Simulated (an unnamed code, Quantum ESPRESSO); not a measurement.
# GeN (Fm-3m): what goes wrong in a phonon run

Wanted: the program's answer to mistakes in the inputs for GeN (Fm-3m).

Main program and level: Quantum ESPRESSO 7.5; DFT LDA, scalar-relativistic, plane waves, PseudoDojo norm-conserving pseudopotentials.

The structure was built from a prototype and need not be the compound's stable phase.

## (1) The starting structure

Symmetry: Fm-3m, No. 225, cubic system. The conventional cell has a = 4.399 Å, b = 4.399 Å, c = 4.399 Å, α = 90.00°, β = 90.00°, γ = 90.00°. Nearest to Ge lie 6 N at 2.20 Å. Nearest to N lie 6 Ge at 2.20 Å. Farther neighbours and most contacts between anions are not listed.

## (2) Self-consistent run for the response

The response is built on this ground state, so it is converged far tighter than an energy would need. Occupations are smeared.

scf.in reads:

```
 &control
    calculation='scf',
    prefix='x',
    outdir='./tmp',
    pseudo_dir='./pseudo',
    tprnfor=.true.,
    tstress=.true.,
 /
 &system
    ibrav=2,
    celldm(1)=8.31220905,
    nat=2,
    ntyp=2,
    ecutwfc=84.0,
    occupations='smearing',
    smearing='mv',
    degauss=0.02,
 /
 &electrons
    conv_thr=1.0d-12,
    mixing_beta=0.7,
    electron_maxstep=100,
 /
ATOMIC_SPECIES
 Ge     72.6300  Ge.upf
 N      14.0070  N.upf
ATOMIC_POSITIONS crystal
 Ge     0.000000000   0.000000000   0.000000000
 N      0.500000000   0.500000000   0.500000000
K_POINTS automatic
 12 12 12 0 0 0
```

Launch:

```bash
$ OMP_NUM_THREADS=1 mpirun -n 4 pw.x -nk 4 -in scf.in > scf.out
```

The program printed:

```text
[banners, grids, parts of the stress and lines that vanish by symmetry left out]
Program PWSCF v.7.5
     bravais-lattice index     =            2
     lattice parameter (alat)  =       8.3122  a.u.
[...]
kinetic-energy cutoff     =      84.0000  Ry
     charge density cutoff     =     336.0000  Ry
     scf convergence threshold =      1.0E-12
[...]
Exchange-correlation= SLA  PW   NOGX NOGC
                           (   1   4   0   0   0   0   0)
[...]
48 Sym. Ops., with inversion, found
[...]
number of k points=    72  Marzari-Vanderbilt smearing, width (Ry)=  0.0200
[...]
End of self-consistent calculation
[...]
the Fermi energy is    15.0892 ev
!    total energy              =    -199.12377740 Ry
[...]
convergence has been achieved in  14 iterations
[...]
atom    1 type  1   force =     0.00000000    0.00000000    0.00000000
     atom    2 type  2   force =     0.00000000    0.00000000    0.00000000
     Total force =     0.000000     Total SCF correction =     0.000000
[...]
total   stress  (Ry/bohr**3)                   (kbar)     P=       -0.04
[...]
XML data file, charge density, pseudopotentials, collected wavefunctions

   JOB DONE.
```

The job ended after 9.7 s (4 MPI ranks of Arm Neoverse V2, shared host; 38 s of CPU time).

This step gave:

```
volume per atom   : 10.64 Å³
pressure          : -0.004 GPa
gap on the k-mesh : 0 eV
```

The cell stands at -0.004 GPa, close enough for phonons.

## (3) Zone-centre response

At q = 0 one unit cell holds all displacements; symmetry groups them into irreducible representations that are solved one by one. With smeared occupations no response to a homogeneous field can be asked.

ph.in reads:

```
phonons
 &inputph
    prefix='x',
    outdir='./tmp',
    fildyn='g.dyn',
    tr2_ph=1.0d-18,
    alpha_mix(1)=0.4,
    nmix_ph=8,
 /
0.000000000 0.000000000 0.000000000
```

Launch:

```bash
$ OMP_NUM_THREADS=1 mpirun -n 4 ph.x -nk 4 -in ph.in > ph.out
```

The program printed:

```text
[banners, grids, parts of the stress and lines that vanish by symmetry left out]
[banner, memory and clock lines left out]
Program PHONON v.7.5

     ./tmp/x.save/

     IMPORTANT: XC functional enforced from input :
     Exchange-correlation= PW
                           (   1   4   0   0   0   0   0)
     Any further DFT definition will be discarded
     Please, verify this is what you really want

     G-vector sticks info

     Reading collected, re-writing distributed wavefunctions in ./tmp/

     Number and degeneracy of irreps per q-point
       N         xq(1)         xq(2)         xq(3)   N irreps
       1   0.000000000   0.000000000   0.000000000       2
        3   3

     Calculation of q =    0.0000000   0.0000000   0.0000000

     phonons

     bravais-lattice index     =            2
     lattice parameter (alat)  =       8.3122  a.u.
     unit-cell volume          =     143.5785 (a.u.)^3
     number of atoms/cell      =            2
     number of atomic types    =            2
     kinetic-energy cut-off    =      84.0000  Ry
     charge density cut-off    =     336.0000  Ry
     convergence threshold     =      1.0E-18
     beta                      =       0.4000
     number of iterations used =            8
     Exchange-correlation= PW
                           (   1   4   0   0   0   0   0)

     celldm(1)=    8.31221  celldm(2)=    0.00000  celldm(3)=    0.00000
     celldm(4)=    0.00000  celldm(5)=    0.00000  celldm(6)=    0.00000

     crystal axes: (cart. coord. in units of alat)
               a(1) = ( -0.5000  0.0000  0.5000 )
               a(2) = (  0.0000  0.5000  0.5000 )
               a(3) = ( -0.5000  0.5000  0.0000 )

     reciprocal axes: (cart. coord. in units 2 pi/alat)
               b(1) = ( -1.0000 -1.0000  1.0000 )
               b(2) = (  1.0000  1.0000  1.0000 )
               b(3) = ( -1.0000  1.0000 -1.0000 )

     Atoms inside the unit cell:

     Cartesian axes

     site n.  atom      mass           positions (alat units)
        1  Ge     72.6300   tau(    1) = (    0.00000    0.00000    0.00000  )
        2  N      14.0070   tau(    2) = (   -0.50000    0.50000    0.50000  )

     Computing dynamical matrix for
                    q = (   0.0000000   0.0000000   0.0000000 )

     49 Sym.Ops. (with q -> -q+G )

     G cutoff =  588.0476  (  15065 G-vectors)     FFT grid: ( 36, 36, 36)

     number of k points=    72  Marzari-Vanderbilt smearing, width (Ry)=  0.0200
                       cart. coord. in units 2pi/alat
        k(    1) = (   0.0000000   0.0000000   0.0000000), wk =   0.0011574
        k(    2) = (  -0.0833333   0.0833333  -0.0833333), wk =   0.0092593
        k(    3) = (  -0.1666667   0.1666667  -0.1666667), wk =   0.0092593
        [... further k-points left out ...]

     PseudoPot. # 1 for Ge read from file:
     ./pseudo/Ge.upf
     Pseudo is Norm-conserving + core correction, Zval = 14.0
     Using radial grid of 1524 points,  6 beta functions with:
                l(1) =   0
                l(2) =   0
                l(3) =   1
                l(4) =   1
                l(5) =   2
                l(6) =   2

     PseudoPot. # 2 for N  read from file:
     ./pseudo/N.upf
     Pseudo is Norm-conserving + core correction, Zval =  5.0
     Using radial grid of 1058 points,  4 beta functions with:
                l(1) =   0
                l(2) =   0
                l(3) =   1
                l(4) =   1

     Mode symmetry, O_h (m-3m)  point group:

     Atomic displacements:
     There are    2 irreducible representations

     Representation     1      3 modes -  To be done

     Representation     2      3 modes -  To be done

     Alpha used in Ewald sum =   2.8000

     Representation #   1 modes #   1   2   3

     Self-consistent Calculation
      thresh= 1.000E-02 alpha_mix =  0.400 |ddv_scf|^2 =  5.196E-07
      thresh= 7.209E-05 alpha_mix =  0.400 |ddv_scf|^2 =  5.887E-08
      thresh= 2.426E-05 alpha_mix =  0.400 |ddv_scf|^2 =  8.767E-10
      thresh= 2.961E-06 alpha_mix =  0.400 |ddv_scf|^2 =  6.557E-11
      thresh= 8.097E-07 alpha_mix =  0.400 |ddv_scf|^2 =  5.787E-13
      thresh= 7.607E-08 alpha_mix =  0.400 |ddv_scf|^2 =  1.057E-13
      thresh= 3.251E-08 alpha_mix =  0.400 |ddv_scf|^2 =  3.852E-16
      thresh= 1.963E-09 alpha_mix =  0.400 |ddv_scf|^2 =  1.659E-18
      thresh= 1.288E-10 alpha_mix =  0.400 |ddv_scf|^2 =  2.405E-19

     End of self-consistent calculation

     Convergence has been achieved

     Representation #   2 modes #   4   5   6

     Self-consistent Calculation
      thresh= 1.000E-02 alpha_mix =  0.400 |ddv_scf|^2 =  9.138E-06
      thresh= 3.023E-04 alpha_mix =  0.400 |ddv_scf|^2 =  2.853E-07
      thresh= 5.341E-05 alpha_mix =  0.400 |ddv_scf|^2 =  9.104E-09
      thresh= 9.541E-06 alpha_mix =  0.400 |ddv_scf|^2 =  1.515E-10
      thresh= 1.231E-06 alpha_mix =  0.400 |ddv_scf|^2 =  8.696E-12
      thresh= 2.949E-07 alpha_mix =  0.400 |ddv_scf|^2 =  1.151E-12
      thresh= 1.073E-07 alpha_mix =  0.400 |ddv_scf|^2 =  4.058E-15
      thresh= 6.370E-09 alpha_mix =  0.400 |ddv_scf|^2 =  6.607E-17
      thresh= 8.128E-10 alpha_mix =  0.400 |ddv_scf|^2 =  4.127E-18
      thresh= 2.031E-10 alpha_mix =  0.400 |ddv_scf|^2 =  3.433E-21

     End of self-consistent calculation

     Convergence has been achieved

     Number of q in the star =    1
     List of q in the star:
          1   0.000000000   0.000000000   0.000000000

     Diagonalizing the dynamical matrix

     q = (    0.000000000   0.000000000   0.000000000 )

 **************************************************************************
     freq (    1) =      -5.559051 [THz] =    -185.429988 [cm-1]
     freq (    2) =      -5.559051 [THz] =    -185.429988 [cm-1]
     freq (    3) =      -5.559051 [THz] =    -185.429988 [cm-1]
     freq (    4) =      -0.078154 [THz] =      -2.606923 [cm-1]
     freq (    5) =      -0.078154 [THz] =      -2.606923 [cm-1]
     freq (    6) =      -0.078154 [THz] =      -2.606923 [cm-1]
 **************************************************************************

     Mode symmetry, O_h (m-3m)  point group:

     freq (   1-   3) =       -185.4  [cm-1]   --> T_1u G_15  G_4- I
     freq (   4-   6) =         -2.6  [cm-1]   --> T_1u G_15  G_4- I
```

Elapsed: 2.1 min, on 4 MPI ranks.

Numbers from this step:

| Quantity | Value |
| --- | --- |
| largest acoustic frequency at the zone centre before the sum rule | -2.61 cm⁻¹ |
| highest optical zone-centre mode (no LO-TO term) | -185.4 cm⁻¹ |
| lowest optical zone-centre mode | -185.4 cm⁻¹ |

Optical modes; normalised displacements of the dynamical-matrix file. Modes at Γ, with each element's share of the kinetic energy (negative means imaginary):

```tsv
mode	frequency (cm⁻¹)	symmetry	Ge %	N %
1	-185.4	T1u	16	84
2	-185.4	T1u	16	84
3	-185.4	T1u	16	84
```

Displacements in mode 1 (-185.4 cm⁻¹), the largest set to 1:
```
Ge1  0.05  0.05  0.19
N2  -0.28 -0.25 -1.00
```

The acoustic modes at Γ come out as far as 2.6 cm⁻¹ from zero, where they should vanish, a small numerical error. The lowest optical mode is imaginary, 185i cm⁻¹, an instability at this level and on this k mesh.

## (4) Ground state: Gamma-only wave functions

Edit scf.in of step 2 so:

```diff
@@ -19,5 +19,5 @@
  &electrons
-    conv_thr=1.0d-12,
+    conv_thr=1.0d-10,
     mixing_beta=0.7,
-    electron_maxstep=100,
+    electron_maxstep=60,
  /
@@ -29,3 +29,2 @@
  N      0.500000000   0.500000000   0.500000000
-K_POINTS automatic
- 12 12 12 0 0 0
+K_POINTS gamma
```

Launch:

```bash
$ OMP_NUM_THREADS=1 mpirun -n 4 pw.x -nk 1 -in scf.in > scf.out
```

The program printed:

```text
[banners, grids, parts of the stress and lines that vanish by symmetry left out]
[banner, memory and clock lines left out]
Program PWSCF v.7.5

[...]
kinetic-energy cutoff     =      84.0000  Ry
     charge density cutoff     =     336.0000  Ry
     scf convergence threshold =      1.0E-10
[...]
Exchange-correlation= SLA  PW   NOGX NOGC
                           (   1   4   0   0   0   0   0)
[...]
48 Sym. Ops., with inversion, found
[...]
number of k points=     1  Marzari-Vanderbilt smearing, width (Ry)=  0.0200
[...]
End of self-consistent calculation
[...]
the Fermi energy is    14.6289 ev
!    total energy              =    -198.03532951 Ry
[...]
convergence has been achieved in  13 iterations
[...]
atom    1 type  1   force =    -0.00000000   -0.00000000    0.00000000
     atom    2 type  2   force =     0.00000000    0.00000000   -0.00000000
     Total force =     0.000000     Total SCF correction =     0.000015
[...]
total   stress  (Ry/bohr**3)                   (kbar)     P=     1737.65
[...]
XML data file, charge density, pseudopotentials, collected wavefunctions
```

Wall time 0.75 s (4 MPI ranks).

The run ended normally, but on settings that are not sound.

The fault: Gamma-only wave functions; the pressure is 173.8 GPa against -0.004 GPa in the sound run.

ph.x needs complex wavefunctions on a k mesh.

## (5) Linear response at Γ: Gamma-only wave functions

The response is run on the faulty ground state of the step before.

It starts from a fresh copy of the ground state of step 4.

ph.in reads:

```
phonons
 &inputph
    prefix='x',
    outdir='./tmp',
    fildyn='b.dyn',
    tr2_ph=1.0d-18,
    alpha_mix(1)=0.4,
    nmix_ph=8,
    niter_ph=50,
 /
0.000000000 0.000000000 0.000000000
```

Launch:

```bash
$ OMP_NUM_THREADS=1 mpirun -n 4 ph.x -nk 1 -in ph.in > ph.out
```

The program printed:

```text
[banner, memory and clock lines left out]
Program PHONON v.7.5

     ./tmp/x.save/

     IMPORTANT: XC functional enforced from input :
     Exchange-correlation= PW
                           (   1   4   0   0   0   0   0)
     Any further DFT definition will be discarded
     Please, verify this is what you really want

     Reading collected, re-writing distributed wavefunctions in ./tmp/

 %%%%%%%%%%%%%%%%%%%%%%%%%%%%%%%%%%%%%%%%%%%%%%%%%%%%%%%%%%%%%%%%%%%%%%%%%%%%%%
     Error in routine phq_readin (1):
     cannot start from pw.x data file using Gamma-point tricks
 %%%%%%%%%%%%%%%%%%%%%%%%%%%%%%%%%%%%%%%%%%%%%%%%%%%%%%%%%%%%%%%%%%%%%%%%%%%%%%

     stopping ...
[abort message of the MPI launcher left out]
[abort message of the MPI launcher left out]

```

Run time: 0.6 s. Hardware: 4 MPI ranks.

The program refused the input: “Error in routine phq_readin (1): cannot start from pw.x data file using Gamma-point tricks”.

The fault: Gamma-only wave functions.

ph.x needs complex wavefunctions on a k mesh.

## (6) Self-consistent run for the response: a wrong count of atoms

Edit scf.in of step 4 so:

```diff
@@ -11,3 +11,3 @@
     celldm(1)=8.31220905,
-    nat=2,
+    nat=3,
     ntyp=2,
@@ -29,2 +29,3 @@
  N      0.500000000   0.500000000   0.500000000
-K_POINTS gamma
+K_POINTS automatic
+ 12 12 12 0 0 0
```

Launch:

```bash
$ OMP_NUM_THREADS=1 mpirun -n 4 pw.x -nk 4 -in scf.in > scf.out
```

The program printed:

```text
[banner, memory and clock lines left out]
Program PWSCF v.7.5

 %%%%%%%%%%%%%%%%%%%%%%%%%%%%%%%%%%%%%%%%%%%%%%%%%%%%%%%%%%%%%%%%%%%%%%%%%%%%%%
     Error in routine read_cards (3):
     wrong number of columns in ATOMIC_POSITIONS
 %%%%%%%%%%%%%%%%%%%%%%%%%%%%%%%%%%%%%%%%%%%%%%%%%%%%%%%%%%%%%%%%%%%%%%%%%%%%%%

     stopping ...
[abort message of the MPI launcher left out]
[abort message of the MPI launcher left out]

```

It took 0.5 s on 4 MPI ranks.

The program refused the input: “Error in routine read_cards (3): wrong number of columns in ATOMIC_POSITIONS”.

The fault: a wrong count of atoms.

The count has to match the list of positions.

## (7) What came out

```
Gamma-only wave functions (pw.x) : ran to the end; the pressure is 173.8 GPa against -0.004 GPa in the sound run
Gamma-only wave functions (ph.x) : refused: Error in routine phq_readin (1): cannot start from pw.x data file using Gamma-point tricks
A wrong count of atoms (pw.x)    : refused: Error in routine read_cards (3): wrong number of columns in ATOMIC_POSITIONS
```

In words: An error message ends the chain for Gamma-only wave functions and a wrong count of atoms.

[Host names and launcher messages were left out of these logs when they were recorded.]

[Logs are printed without paths, hosts, clocks, repeated set-up lines and the standing remarks that a program may print on its own settings, such as how far it seeks lower states.]

[Hosts, paths, dates, database ids (printed as entryN), source tags and the programs' standing remarks are cut or masked in the printed files.]
